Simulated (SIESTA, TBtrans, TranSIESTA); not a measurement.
# Transport through 3 cation layers of cubic HfO2(001), half an oxygen layer at either face, between Ni(100) leads, part 4 of 4

How much does the conductance of 3 cation layers of cubic HfO2(001), half an oxygen layer at either face, between Ni(100) leads change when one lead's moments are turned? The current runs along the third cell vector; the first and last atoms are layers of the leads.

SIESTA 5.4.2, TranSIESTA 5.4.2 and TBtrans 5.4.2; LDA, numerical atomic orbitals (SZP), PseudoDojo norm-conserving files converted to PSML; Green functions with half-infinite leads (the session's first sound run).

So far, conductance (G₀): step 4 (transmission at zero bias, case parallel) 0.135.

**6. Self-consistent junction, 0 V, case antiparallel**

This step: LDA, numerical atomic orbitals (SZP), PseudoDojo norm-conserving files converted to PSML; open system by non-equilibrium Green functions (TranSIESTA 5.4.2).

System of this step: 3 cation layers of cubic HfO2(001), half an oxygen layer at either face, between Ni(100) leads, antiparallel. The cell holds 35 atoms: 26 Ni, 6 O and 3 Hf. Its edges and angles: a = 3.520 Å, b = 3.520 Å, c = 32.708 Å, α = 90.0°, β = 90.0°, γ = 90.0°. Regions: left electrode layer, 8 atoms (8 Ni); scattering region, 19 atoms (10 Ni, 6 O and 3 Hf); right electrode layer, 8 atoms (8 Ni). The structure's axis is c.

Changed here: antiparallel.

DEV.fdf reads:

```
SystemLabel DEV
NumberOfAtoms 35
NumberOfSpecies 3
%block ChemicalSpeciesLabel
  1 28 Ni
  2 8 O
  3 72 Hf
%endblock ChemicalSpeciesLabel
LatticeConstant 1.0 Ang
%block LatticeVectors
  3.520000 0.000000 0.000000
  0.000000 3.520000 0.000000
  0.000000 0.000000 32.707771
%endblock LatticeVectors
AtomicCoordinatesFormat Ang
%block AtomicCoordinatesAndAtomicSpecies
  0.000000 0.000000 0.880000 1
  1.760000 1.760000 0.880000 1
  1.760000 0.000000 2.640000 1
  0.000000 1.760000 2.640000 1
  0.000000 0.000000 4.400000 1
  1.760000 1.760000 4.400000 1
  1.760000 0.000000 6.160000 1
  0.000000 1.760000 6.160000 1
  0.000000 0.000000 7.920000 1
  1.760000 1.760000 7.920000 1
  1.760000 0.000000 9.680000 1
  0.000000 1.760000 9.680000 1
  1.760000 0.000000 11.630000 2
  0.000000 0.000000 12.911295 3
  1.760000 0.000000 14.192590 2
  0.000000 1.760000 14.192590 2
  1.760000 1.760000 15.473886 3
  1.760000 0.000000 16.755181 2
  0.000000 1.760000 16.755181 2
  0.000000 0.000000 18.036476 3
  0.000000 1.760000 19.317771 2
  1.760000 0.000000 21.267771 1
  0.000000 1.760000 21.267771 1
  0.000000 0.000000 23.027771 1
  1.760000 1.760000 23.027771 1
  1.760000 0.000000 24.787771 1
  0.000000 1.760000 24.787771 1
  0.000000 0.000000 26.547771 1
  1.760000 1.760000 26.547771 1
  1.760000 0.000000 28.307771 1
  0.000000 1.760000 28.307771 1
  0.000000 0.000000 30.067771 1
  1.760000 1.760000 30.067771 1
  1.760000 0.000000 31.827771 1
  0.000000 1.760000 31.827771 1
%endblock AtomicCoordinatesAndAtomicSpecies
%block DM.InitSpin
  1 0.70
  2 0.70
  3 0.70
  4 0.70
  5 0.70
  6 0.70
  7 0.70
  8 0.70
  9 0.70
  10 0.70
  11 0.70
  12 0.70
  22 -0.70
  23 -0.70
  24 -0.70
  25 -0.70
  26 -0.70
  27 -0.70
  28 -0.70
  29 -0.70
  30 -0.70
  31 -0.70
  32 -0.70
  33 -0.70
  34 -0.70
  35 -0.70
%endblock DM.InitSpin
XC.Functional LDA
XC.Authors PW92
PAO.BasisSize SZP
PAO.EnergyShift 0.01 Ry
PAO.SplitNorm 0.15
Mesh.Cutoff 300 Ry
ElectronicTemperature 300 K
Spin polarized
MaxSCFIterations 200
SCF.MustConverge true
SCF.DM.Tolerance 0.002
SCF.H.Tolerance 0.03 eV
TS.SCF.DM.Tolerance 0.0001
TS.SCF.H.Tolerance 2.205e-04 Ry
SCF.Mixer.Method Pulay
SCF.Mixer.Weight 0.05
SCF.Mixer.History 10
WriteMullikenPop 1
%block kgrid.MonkhorstPack
  8 0 0 0.0
  0 8 0 0.0
  0 0 2 0.0
%endblock kgrid.MonkhorstPack
%block TS.Elecs
  Left
  Right
%endblock TS.Elecs
%block TS.Elec.Left
  HS ELEC.TSHS
  DM-init bulk
  chemical-potential Left
  semi-inf-direction -A3
  electrode-position 1
  bulk true
  Eta 0.0001 eV
  Out-of-core false
  tbt.Out-of-core false
%endblock TS.Elec.Left
%block TS.Elec.Right
  HS ELECR.TSHS
  DM-init bulk
  chemical-potential Right
  semi-inf-direction +A3
  electrode-position end -1
  bulk true
  Eta 0.0001 eV
  Out-of-core false
  tbt.Out-of-core false
%endblock TS.Elec.Right
%block TS.ChemPots
  Left
  Right
%endblock TS.ChemPots
%block TS.ChemPot.Left
  mu V/2
  contour.eq
    begin
      C-Left
      T-Left
    end
%endblock TS.ChemPot.Left
%block TS.Contour.C-Left
  part circle
  from -130.0 eV + V/2 to -10 kT + V/2
  points 40
  method g-legendre
%endblock TS.Contour.C-Left
%block TS.Contour.T-Left
  part tail
  from prev to inf
  points 10
  method g-fermi
%endblock TS.Contour.T-Left
%block TS.ChemPot.Right
  mu -V/2
  contour.eq
    begin
      C-Right
      T-Right
    end
%endblock TS.ChemPot.Right
%block TS.Contour.C-Right
  part circle
  from -130.0 eV - V/2 to -10 kT - V/2
  points 40
  method g-legendre
%endblock TS.Contour.C-Right
%block TS.Contour.T-Right
  part tail
  from prev to inf
  points 10
  method g-fermi
%endblock TS.Contour.T-Right
TS.Elecs.Neglect.Principal true
TS.Contours.Eq.Pole 2.5 eV
%block TS.Contours.nEq
  neq
%endblock TS.Contours.nEq
%block TS.Contour.nEq.neq
  part line
  from -|V|/2 - 5 kT to |V|/2 + 5 kT
  delta 0.02 eV
  method mid-rule
%endblock TS.Contour.nEq.neq
Diag.ParallelOverK true
SaveElectrostaticPotential true
DM.UseSaveDM true
SolutionMethod transiesta
TS.Voltage 0 eV
TS.SCF.dQ.Converge false
TS.Contours.nEq.Eta 0.005 eV
```

Launch:

```
$ OMP_NUM_THREADS=1 mpirun -n 4 siesta DEV.fdf > antiparallel.scf0.out
```

Log:

```text
[the stored log is cut in its middle, and the cycles with open boundaries fall in the cut; a charge line ahead of the cut is that of the start]
[set-up: chosen lines alone; mixer, timer, moment and ruler lines and repeats of a warning are left out throughout]
                           *  WELCOME TO SIESTA  *
reinit: Reading from file DEV.fdf
reinit: System Label: DEV
Semicore shell(s) with  8 electrons included in the valence for Ni
Semicore shell(s) with  8 electrons included in the valence for Hf
# WARNING: This information might be incomplete!
siesta: System type = bulk
[...]
siesta:         Corr. =   -1274.847121
siesta:     Bulk bias =       0.000000
siesta:   Exch.-corr. =  -16848.839620
siesta:  Ion-electron = -434738.466341
siesta:       Ion-ion =   79651.803974
siesta:       Ekinion =       0.000000
siesta: D3 dispersion =       0.000000
siesta:         Total = -125881.985507
ts:         E-dN  =       0.000000
ts:     Band Stru =   -8387.398491
ts:       Kinetic =   24703.327831
ts:      Ion-elec = -422898.182528
ts:         Total = -148710.838958
siesta:         Fermi =      -3.771736
[...]
WARNING: BASIS_ENTHALPY and BASIS_HARRIS_ENTHALPY files are deprecated. They will be removed in future releases.
[...]
Job completed
Job completed
```

The job ended after 22 min (4 MPI ranks of Arm Neoverse V2, shared host; peak memory 1.2 GiB).

Numbers from this step:

* orbitals: 431
* excess charge of the open region: -0.0144 e

Mulliken moment by element, in μB:

| element | atoms | mean | spread (r.m.s.) | least | largest |
| --- | --- | --- | --- | --- | --- |
| Ni | 26 | -0.050 | 0.665 | -0.763 | 0.762 |
| O | 6 | 0.000 | 0.010 | -0.017 | 0.017 |
| Hf | 3 | 0.000 | 0.073 | -0.090 | 0.090 |

The atoms farthest from the mean of their element:

```csv
atom,"x, y, z (Å)",Mulliken moment (μB)
Ni12,"0.00, 1.76, 9.68",0.762
Ni10,"1.76, 1.76, 7.92",0.686
Ni9,"0.00, 0.00, 7.92",0.671
Ni22,"1.76, 0.00, 21.27",-0.763
Ni5,"0.00, 0.00, 4.40",0.657
Ni6,"1.76, 1.76, 4.40",0.657
Ni8,"0.00, 1.76, 6.16",0.656
Ni1,"0.00, 0.00, 0.88",0.656
```

The open region is not held to a fixed charge; it ends 0.014 electron under neutrality, which is small. The largest force on an atom between the electrode layers and over 3 Å from them is 1.6 eV/Å, so this geometry lies well off its minimum at this level.

**7. T(E) at 0 V, case antiparallel**

This step: LDA, numerical atomic orbitals (SZP), PseudoDojo norm-conserving files converted to PSML; open system by non-equilibrium Green functions (TBtrans 5.4.2).

TBT.fdf reads:

```
TS.Voltage 0 eV
%block TBT.k
  14 0 0 0.0
  0 14 0 0.0
  0 0 1 0.0
%endblock TBT.k
%block TBT.Contour.line
  from -1.02 eV to 1.02 eV
  delta 0.04 eV
  method mid-rule
%endblock TBT.Contour.line
TBT.T.Bulk true
TBT.DOS.Gf true
TBT.T.Eig 0
TBT.Elecs.Eta 0.0001 eV
%include DEV.fdf
```

Launch:

```
$ OMP_NUM_THREADS=1 mpirun -n 4 tbtrans TBT.fdf > antiparallel.tbt0.out
```

Log:

```text
[set-up: chosen lines alone; mixer, timer, moment and ruler lines and repeats of a warning are left out throughout]
                           *  WELCOME TO TBtrans  *
reinit: Reading from file TBT.fdf
reinit: System Label: DEV
tbt: Number of transport k-points = 100
tbt: Electronic temperature (reference)             =  300.0000 K
tbt: No applied bias
tbt:           >> Electrodes <<
tbt: >> Left
tbt:   Chemical shift                               =    0.000000 eV
tbt:   Electronic temperature                       =  300.000000 K
[...]
Left principal cell is perfect!
 Right principal cell is perfect!
Region (19): [A]-device
  [ 9 -- 27 ]
  [ 1 -- 8 ]
  [ 9 -- 14 ]
  [ 28 -- 35 ]
  [ 22 -- 27 ]
Region (5): [TRI] device region
tbt: [memory] sum of electrode and sparse: 8.016 MB
tbt: Estimated file size of DEV.TBT_UP.nc: 8.452 MB
[...]
Currents (ensure entire Fermi function window):
Left -> Right, V [V] / I [A]:  0.00000     V /  0.00000     A
Left -> Right, V [V] / P [W]:  0.00000     V /  0.00000     W
[...]
tbt: Estimated file size of DEV.TBT_DN.nc: 8.452 MB
[...]
Currents (ensure entire Fermi function window):
Left -> Right, V [V] / I [A]:  0.00000     V /  0.00000     A
Left -> Right, V [V] / P [W]:  0.00000     V /  0.00000     W
```

Elapsed: 4.9 min, on 4 MPI ranks; peak memory 0.25 GiB.

Numbers from this step:

```
transmission of spin up   : 0.1112
transmission of spin down : 0.1117
conductance               : 0.1103 G₀
conductance per area      : 6.90e13 S/m²
```

Each spin. Transmission against energy, zero at the Fermi level:

```csv
energy (eV),up,down
-1.000,0.00560,0.00553
-0.920,0.0108,0.0109
-0.880,0.0141,0.0141
-0.800,0.0193,0.0192
-0.720,0.0216,0.0239
-0.640,0.0149,0.0148
-0.600,0.0159,0.0156
-0.520,0.0208,0.0200
-0.440,0.0239,0.0237
-0.360,0.0302,0.0302
-0.320,0.0395,0.0395
-0.240,0.0611,0.0615
-0.160,0.0820,0.0823
-0.120,0.0919,0.0923
-0.040,0.110,0.110
0.000,0.111,0.112
0.040,0.0984,0.0987
0.120,0.159,0.159
0.160,0.179,0.180
0.240,0.152,0.152
0.320,0.254,0.254
0.360,0.318,0.317
0.440,0.400,0.399
0.520,0.367,0.367
0.600,0.288,0.288
0.640,0.217,0.217
0.720,0.114,0.114
0.800,0.0762,0.0763
0.880,0.0890,0.0881
0.920,0.101,0.101
1.000,0.0838,0.0840
```

The conductance is 0.110 G0, 18 % under that of the case parallel. Per area that is a resistance of 0.0145 Ω µm².

**8. Magnetoresistance**

This step: magnetoresistance from the two alignments (SIESTA post-processed).

The two alignments give the magnetoresistance, (G parallel − G antiparallel) / G antiparallel.

This step gave:

```yaml
conductance_parallel: 0.1346 G₀
conductance_antiparallel: 0.1103 G₀
magnetoresistance: 22.07 %
```

**9. Summary of results**

```yaml
conductance_parallel: 0.135 G₀
conductance_antiparallel: 0.110 G₀
magnetoresistance: 22.1 %
```

What this shows: Turning one lead's moments takes the conductance from 0.135 to 0.110 G0, a magnetoresistance of (0.1346 − 0.1103) / 0.1103 = 22.1 %. In the case parallel the junction passes 4.5 % of what the lead's channels allow. Its spin polarisation (up − down)/(up + down) at the Fermi level is 17 %, and it runs from 12 to 39 % within 0.08 eV. The geometry stands as built, unrelaxed; at zero bias the first case bears forces up to 1.6 eV/Å on atoms away from the electrode layers. In the case parallel T(E), summed over spins, doesn't run one way near the Fermi level; it lies from 0.24 to 0.36 within 0.08 eV. The transverse mesh and the energy step were not refined, so the conductance is not shown to be converged. TranSIESTA warns that the electrodes have fewer than the 20 k-points along the current that it recommends. The barrier is strained to the lead's lattice, with one termination and registry; semilocal functionals give it too small a gap. Moments are collinear throughout. Of the session's 8 records, 1 is not shown: repeated electrode runs and relaxations, cycles of the same form as earlier ones, some side tests of settings, or summaries that rest on unsound runs.

[Logs are printed without paths, hosts, clocks, repeated set-up lines and the standing remarks that a program may print on its own settings, such as how far it seeks lower states.]

[Hosts, paths, dates, database ids (printed as entryN), source tags and the programs' standing remarks are cut or masked in the printed files.]

[The hand estimate by Mott's formula is printed only where it lies within 25 % of the full integral.]
